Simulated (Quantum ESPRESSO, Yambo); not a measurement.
# Quasiparticle gap of InS (GaSe-type monolayer) in Yambo, part 2 of 3

Wanted: ground state, empty states, screening and self-energy for InS (GaSe-type monolayer).

Quantum ESPRESSO 7.5 and Yambo 5.3.0; PBE and many-body steps on it, plane waves. Known limits of the many-body steps: not at the basis limit; no spin-orbit coupling.

So far. Step 2 (Ground state): The gap is indirect, with the least direct gap 0.08 eV higher. Step 3 (Bands along the symmetry lines): The gap is 1.646 eV, +0.002 eV from the run before at this level.

## 4. Empty states on the mesh, 6×6×1 mesh, 98 bands

Level of this step: DFT, PBE, plane waves, norm-conserving pseudopotentials (Quantum ESPRESSO).

The sums over transitions need many empty states on a uniform mesh; this step solves for them.

The input, pw.in:

```
&control
  calculation = 'nscf'
  prefix = 'x'
  outdir = 'o'
  pseudo_dir = 'pseudo'
/
&system
  ibrav = 0
  nat = 4
  ntyp = 2
  ecutwfc = 80.0
  nbnd = 98
  force_symmorphic = .true.
/
&electrons
  conv_thr = 1e-9
  electron_maxstep = 80
  diago_full_acc = .true.
  diago_thr_init = 5e-6
/
ATOMIC_SPECIES
  In 114.82 In.upf
  S 32.06 S.upf
CELL_PARAMETERS angstrom
  3.9248451549 0.0000000003 0.0000000000
  -1.9624225777 3.3990156099 0.0000000000
  0.0000000000 0.0000000000 19.0000000000
ATOMIC_POSITIONS crystal
  In 0.3333333333 0.6666666667 0.5743612420
  In 0.3333333333 0.6666666667 0.4256387580
  S 0.6666666667 0.3333333333 0.6362029733
  S 0.6666666667 0.3333333333 0.3637970267
K_POINTS automatic
  6 6 1 0 0 0
```

On the command line:

```
$ OMP_NUM_THREADS=1 mpirun -n 8 pw.x -nk 4 -in pw.in > pw.out
```

Output:

```text
[banner, memory and clock lines left out]
Program PWSCF v.7.5 starts

     Atomic positions and unit cell read from directory:
     o/x.save/

     Message from routine setup:
     using ibrav=0 with symmetry is DISCOURAGED, use correct ibrav instead

     bravais-lattice index     =            0
     lattice parameter (alat)  =       7.4169  a.u.
     unit-cell volume          =    1710.5111 (a.u.)^3
     number of atoms/cell      =            4
     number of atomic types    =            2
     number of electrons       =        54.00
     number of Kohn-Sham states=           98
     kinetic-energy cutoff     =      80.0000  Ry
     charge density cutoff     =     320.0000  Ry
     Exchange-correlation= PBE
                           (   1   4   3   4   0   0   0)

     celldm(1)=   7.416882  celldm(2)=   0.000000  celldm(3)=   0.000000
     celldm(4)=   0.000000  celldm(5)=   0.000000  celldm(6)=   0.000000

     crystal axes: (cart. coord. in units of alat)
               a(1) = (   1.000000   0.000000   0.000000 )
               a(2) = (  -0.500000   0.866025   0.000000 )
               a(3) = (   0.000000   0.000000   4.840955 )

     reciprocal axes: (cart. coord. in units 2 pi/alat)
               b(1) = (  1.000000  0.577350 -0.000000 )
               b(2) = ( -0.000000  1.154701  0.000000 )
               b(3) = (  0.000000 -0.000000  0.206571 )
     Pseudo is Norm-conserving + core correction, Zval = 21.0
     Generated using ONCVPSP code by D. R. Hamann
     Using radial grid of 1964 points,  6 beta functions with:
     Pseudo is Norm-conserving + core correction, Zval =  6.0
     Generated using ONCVPSP code by D. R. Hamann
     Using radial grid of 1146 points,  6 beta functions with:
     In               21.00   114.82000     In( 1.00)
     S                 6.00    32.06000     S ( 1.00)

     12 Sym. Ops. (no inversion) found

   Cartesian axes

     site n.     atom                  positions (alat units)
         1        In     tau(   1) = (  -0.0000000   0.5773503   2.7804571  )
         2        In     tau(   2) = (  -0.0000000   0.5773503   2.0604982  )
         3        S      tau(   3) = (   0.5000000   0.2886751   3.0798302  )
         4        S      tau(   4) = (   0.5000000   0.2886751   1.7611251  )

     number of k points=     7
                       cart. coord. in units 2pi/alat
        k(    1) = (   0.0000000   0.0000000   0.0000000), wk =   0.0555556
        k(    2) = (  -0.0000000   0.1924501   0.0000000), wk =   0.3333333
        k(    3) = (  -0.0000000   0.3849002   0.0000000), wk =   0.3333333
        k(    4) = (   0.0000000  -0.5773503   0.0000000), wk =   0.1666667
        k(    5) = (   0.1666667   0.2886751   0.0000000), wk =   0.3333333
        k(    6) = (   0.1666667   0.4811252   0.0000000), wk =   0.6666667
        k(    7) = (   0.3333333   0.5773503   0.0000000), wk =   0.1111111

     Dense  grid:   165385 G-vectors     FFT dimensions: (  45,  45, 216)

     The potential is recalculated from file :
     o/x.save/charge-density

     Starting wfcs are   34 randomized atomic wfcs +   64 random wfcs

     Band Structure Calculation

     End of band structure calculation

          k = 0.0000 0.0000 0.0000 ( 20647 PWs)   bands (ev):

  -115.3765-115.3752 -73.8621 -73.8621 -73.8606 -73.8606 -73.8391 -73.8190
   -14.7317 -14.5502 -14.5502 -14.4819 -14.4819 -14.4479 -14.4479 -14.3140
   -14.2808 -14.2808 -13.1279 -12.9527  -5.9492  -3.6323  -1.6044  -1.6044
    -1.5440  -1.5440  -0.8477   0.8802   2.3117   4.6645   4.6645   5.1375
[...]
24.1434  24.5756

          k =-0.0000 0.1925 0.0000 ( 20734 PWs)   bands (ev):

  -115.3765-115.3752 -73.8622 -73.8621 -73.8607 -73.8606 -73.8391 -73.8190
[...]
23.8799  24.2209

          k =-0.0000 0.3849 0.0000 ( 20650 PWs)   bands (ev):

  -115.3765-115.3752 -73.8624 -73.8622 -73.8609 -73.8606 -73.8390 -73.8190
[...]
21.0197  21.1758  21.5765  21.9319  22.3866  23.2646  23.3062  23.5510
    23.7676  23.8564  23.9039  24.1472  24.2643  24.3562  24.5934  24.8214
    25.0032  25.3967

          k = 0.0000-0.5774 0.0000 ( 20692 PWs)   bands (ev):

     [... further k-points ...]

     highest occupied, lowest unoccupied level (ev):    -0.7646    0.8802

     XML data file, pseudopotentials, collected wavefunctions
```

The job ended after 22 s (8 MPI ranks of Arm Neoverse V2, shared host; peak memory 1.2 GiB; 3 min of CPU time).

Numbers from this step:

| Property | Result |
| --- | --- |
| gap | 1.645 eV |
| k of the valence top | 0, 0.1667, 0 |
| k of the conduction bottom | 0, 0, 0 |
| least direct gap | 1.728 eV |
| k points computed | 7 |
| lowest point of the top converged band, above the valence top | 24.99 eV |

On this mesh the gap is 1.645 eV.

## 5. Conversion and set-up

This step: Yambo 5.3.0; conversion and set-up on PBE, plane waves, norm-conserving pseudopotentials.

The states are converted to the many-body program's format and the q mesh is built.

On the command line:

```
$ (cd o/x.save; p2y > p2y.log; mv SAVE ../..); yambo > setup.log
```

Output:

```text
 Yambo, version 5.3.0

 [02] CORE Variables Setup
 =========================

  [02.01] Unit cells
  ==================

  Cell kind             :  HCP
  Atoms in the cell     :  In  S
  number of In atoms    :  2
  number of S  atoms    :  2

  List of atomic masses
  Mass of In    :  114.8200
  Mass of S     :  32.06000

  List of atomic coordinates    : [cc]
  In1       : -0.68580E-09   4.2821       20.622      order 1
  In2       : -0.68580E-09   4.2821       15.282      order 2
  S1       :   3.70844   2.14107  22.84274  order 3
  S2       :   3.70844   2.14107  13.06206  order 4

  Alat factors          :   7.41688   6.42321  35.90480 [a.u.]
  Direct lattice volume :   1710.51    [a.u.]
  Direct lattice vectors:  A[ 1 ]  A[ 2 ]  A[ 3 ]
   A[ 1 ]:   1.0000      0.88261E-10   0.0000      [iru]
    7.4169      0.56692E-09   0.0000      [cc]
   A[ 2 ]: -0.500000  1.000000  0.000000  [iru]
  -3.708441  6.423209  0.000000  [cc]
   A[ 3 ]:  0.000000  0.000000  1.000000  [iru]
    0.00000   0.00000  35.90480  [cc]

  Recip. lattice volume :  0.145015 [a.u.]
  Recip. lattice vectors:  B[ 1 ]  B[ 2 ]  B[ 3 ]
   B[ 1 ]:  1.000000  0.500000  0.000000  [iku]
   0.847146  0.489100 -0.000000  [cc]
   B[ 2 ]: -0.88261E-10   1.0000       0.0000      [iku]
  -0.74770E-10  0.97820       0.0000      [cc]
   B[ 3 ]:  0.000000  0.000000  1.000000  [iku]
   0.000000 -0.000000  0.174996  [cc]

  [02.02] Symmetries
  ==================

  Inversion symmetry    : yes
  Spatial inversion     : no
  Inversion index       :  13
  K-space Time-reversal : yes
  Magnetic symmetries   : no
  Time-reversal derived K-space symmetries:  13  24
  Group table correct   : yes
  Symmetries units      :  [cc]

   [S  1]:   1.0000     -0.60066E-26   0.0000      0.74499E-17   1.0000       0.0000       0.0000       0.0000       1.0000
   [S  2]:  -1.0000     -0.15287E-09   0.0000     -0.14710E-09   1.0000       0.0000       0.0000       0.0000      -1.0000
   [S  3]: -0.500000  0.866025  0.000000 -0.866025 -0.500000  0.000000  0.000000  0.000000  1.000000
[...]
[S  9]: -0.500000 -0.866025  0.000000  0.866025 -0.500000  0.000000  0.000000  0.000000 -1.000000
   [S 10]: -0.500000  0.866025  0.000000 -0.866025 -0.500000  0.000000  0.000000  0.000000 -1.000000
     [... 12 further rows ...]
   [S*23]: -0.500000 -0.866025 -0.000000 -0.866025  0.500000 -0.000000 -0.000000 -0.000000 -1.000000
   [S*24]: -0.500000  0.866025 -0.000000  0.866025  0.500000 -0.000000 -0.000000 -0.000000 -1.000000

  [02.03] Reciprocal space
  ========================

  nG shells         :   7379
  nG charge         :  165385
  nG WFs            :  24763
  nC WFs            :  20734
  G-vecs. in first 80 shells:  [ Number ]
     1    3    5    7    9   11   17   29   41
    43   55   67   69   81   83   95  107  109
   115  127  139  151  153  165  177  189  201
[...]
K/Q-points units:
  rlu = crystal or reduced units; cc = cartesian coordinates; iku = interal k-units

  K [1]          [rlu]:  0.000000  0.000000  0.000000
         WF components:  20647
  K [2]          [rlu]: -0.63747E-26  0.16667       0.0000
         WF components:  20734
  K [3]          [rlu]: -0.12749E-25  0.33333       0.0000
         WF components:  20650
  K [4]          [rlu]:  0.17347E-25 -0.50000       0.0000
         WF components:  20692
  K [5]          [rlu]:  0.166667  0.166667  0.000000
         WF components:  20687
  K [6]          [rlu]:  0.166667  0.333333  0.000000
         WF components:  20634
  K [7]          [rlu]:  0.333333  0.333333  0.000000
         WF components:  20730

  [02.05] Energies & Occupations
  ==============================

  [X] === General ===
  [X] Electronic Temperature                        :  0.000000  0.000000 [eV K]
  [X] Bosonic    Temperature                        :  0.000000  0.000000 [eV K]
  [X] Finite Temperature mode                       : no
  [X] El. density                                   :  0.21304E+24 [cm-3]
  [X] Fermi Level                                   : -0.764621 [eV]

  [X] === Gaps and Widths ===
  [X] Conduction Band Min                           :  1.644862 [eV]
  [X] Valence Band Max                              :  0.000000 [eV]
  [X] Filled Bands                                  :  27
  [X] Empty Bands                                   :   28   98
  [X] Direct Gap                                    :  1.727935 [eV]
  [X] Direct Gap localized at k                     :  1
  [X] Indirect Gap                                  :  1.644862 [eV]
  [X] Indirect Gap between kpts                     :  2  1
  [X] Last valence band width                       :  0.898428 [eV]
  [X] 1st conduction band width                     :  1.449675 [eV]

  E @ K [1]:  [eV]
  -114.6119 -114.6106  -73.0974  -73.0974  -73.0959  -73.0959  -73.0744  -73.0544
[...]
occ @ K [1]
[...]
E @ K [2]:  [eV]
[...]
occ @ K [2]
[...]
E @ K [3]:  [eV]
[...]
occ @ K [3]
[...]
E @ K [4]:  [eV]
[...]
occ @ K [4]
[...]
E @ K [5]:  [eV]
[...]
occ @ K [5]
[...]
E @ K [6]:  [eV]
[...]
occ @ K [6]
[...]
E @ K [7]:  [eV]
[...]
occ @ K [7]
[...]
0.000000  0.000000  0.000000  0.000000  0.000000  0.000000  0.000000  0.000000
   0.000000  0.000000  0.000000  0.000000  0.000000  0.000000  0.000000  0.000000

 [03] Transferred momenta grid and indexing
 ==========================================

 IBZ Q-points                                      :   7
 BZ  Q-points                                      :   36

 K/Q-points units:
 rlu = crystal or reduced units; cc = cartesian coordinates; iku = interal k-units

 Q [1]          [rlu]:  0.000000  0.000000  0.000000
 Q [2]          [rlu]:  0.14337E-17  0.16667       0.0000
 Q [3]          [rlu]:  0.28675E-17  0.33333       0.0000
 Q [4]          [rlu]: -0.43012E-17 -0.50000       0.0000
 Q [5]          [rlu]:  0.166667  0.166667  0.000000
 Q [6]          [rlu]:  0.166667  0.333333  0.000000
 Q [7]          [rlu]:  0.333333  0.333333  0.000000

  [03.01] X indexes
  =================

   [03.01.01] Sigma indexes
   ========================

 [06] Game Over & Game summary
```

(Continued in part 3 of 3.)

[Paths, hosts, dates, memory and timing lines, banners, echoed tables and standing remarks are left out of the program output.]

[Logs are printed without paths, hosts, clocks, repeated set-up lines and the standing remarks that a program may print on its own settings, such as how far it seeks lower states.]

[Runs of the session that timed out or met a known fault of the program may be left out.]

[Hosts, paths, dates, database ids (printed as entryN), source tags and the programs' standing remarks are cut or masked in the printed files.]
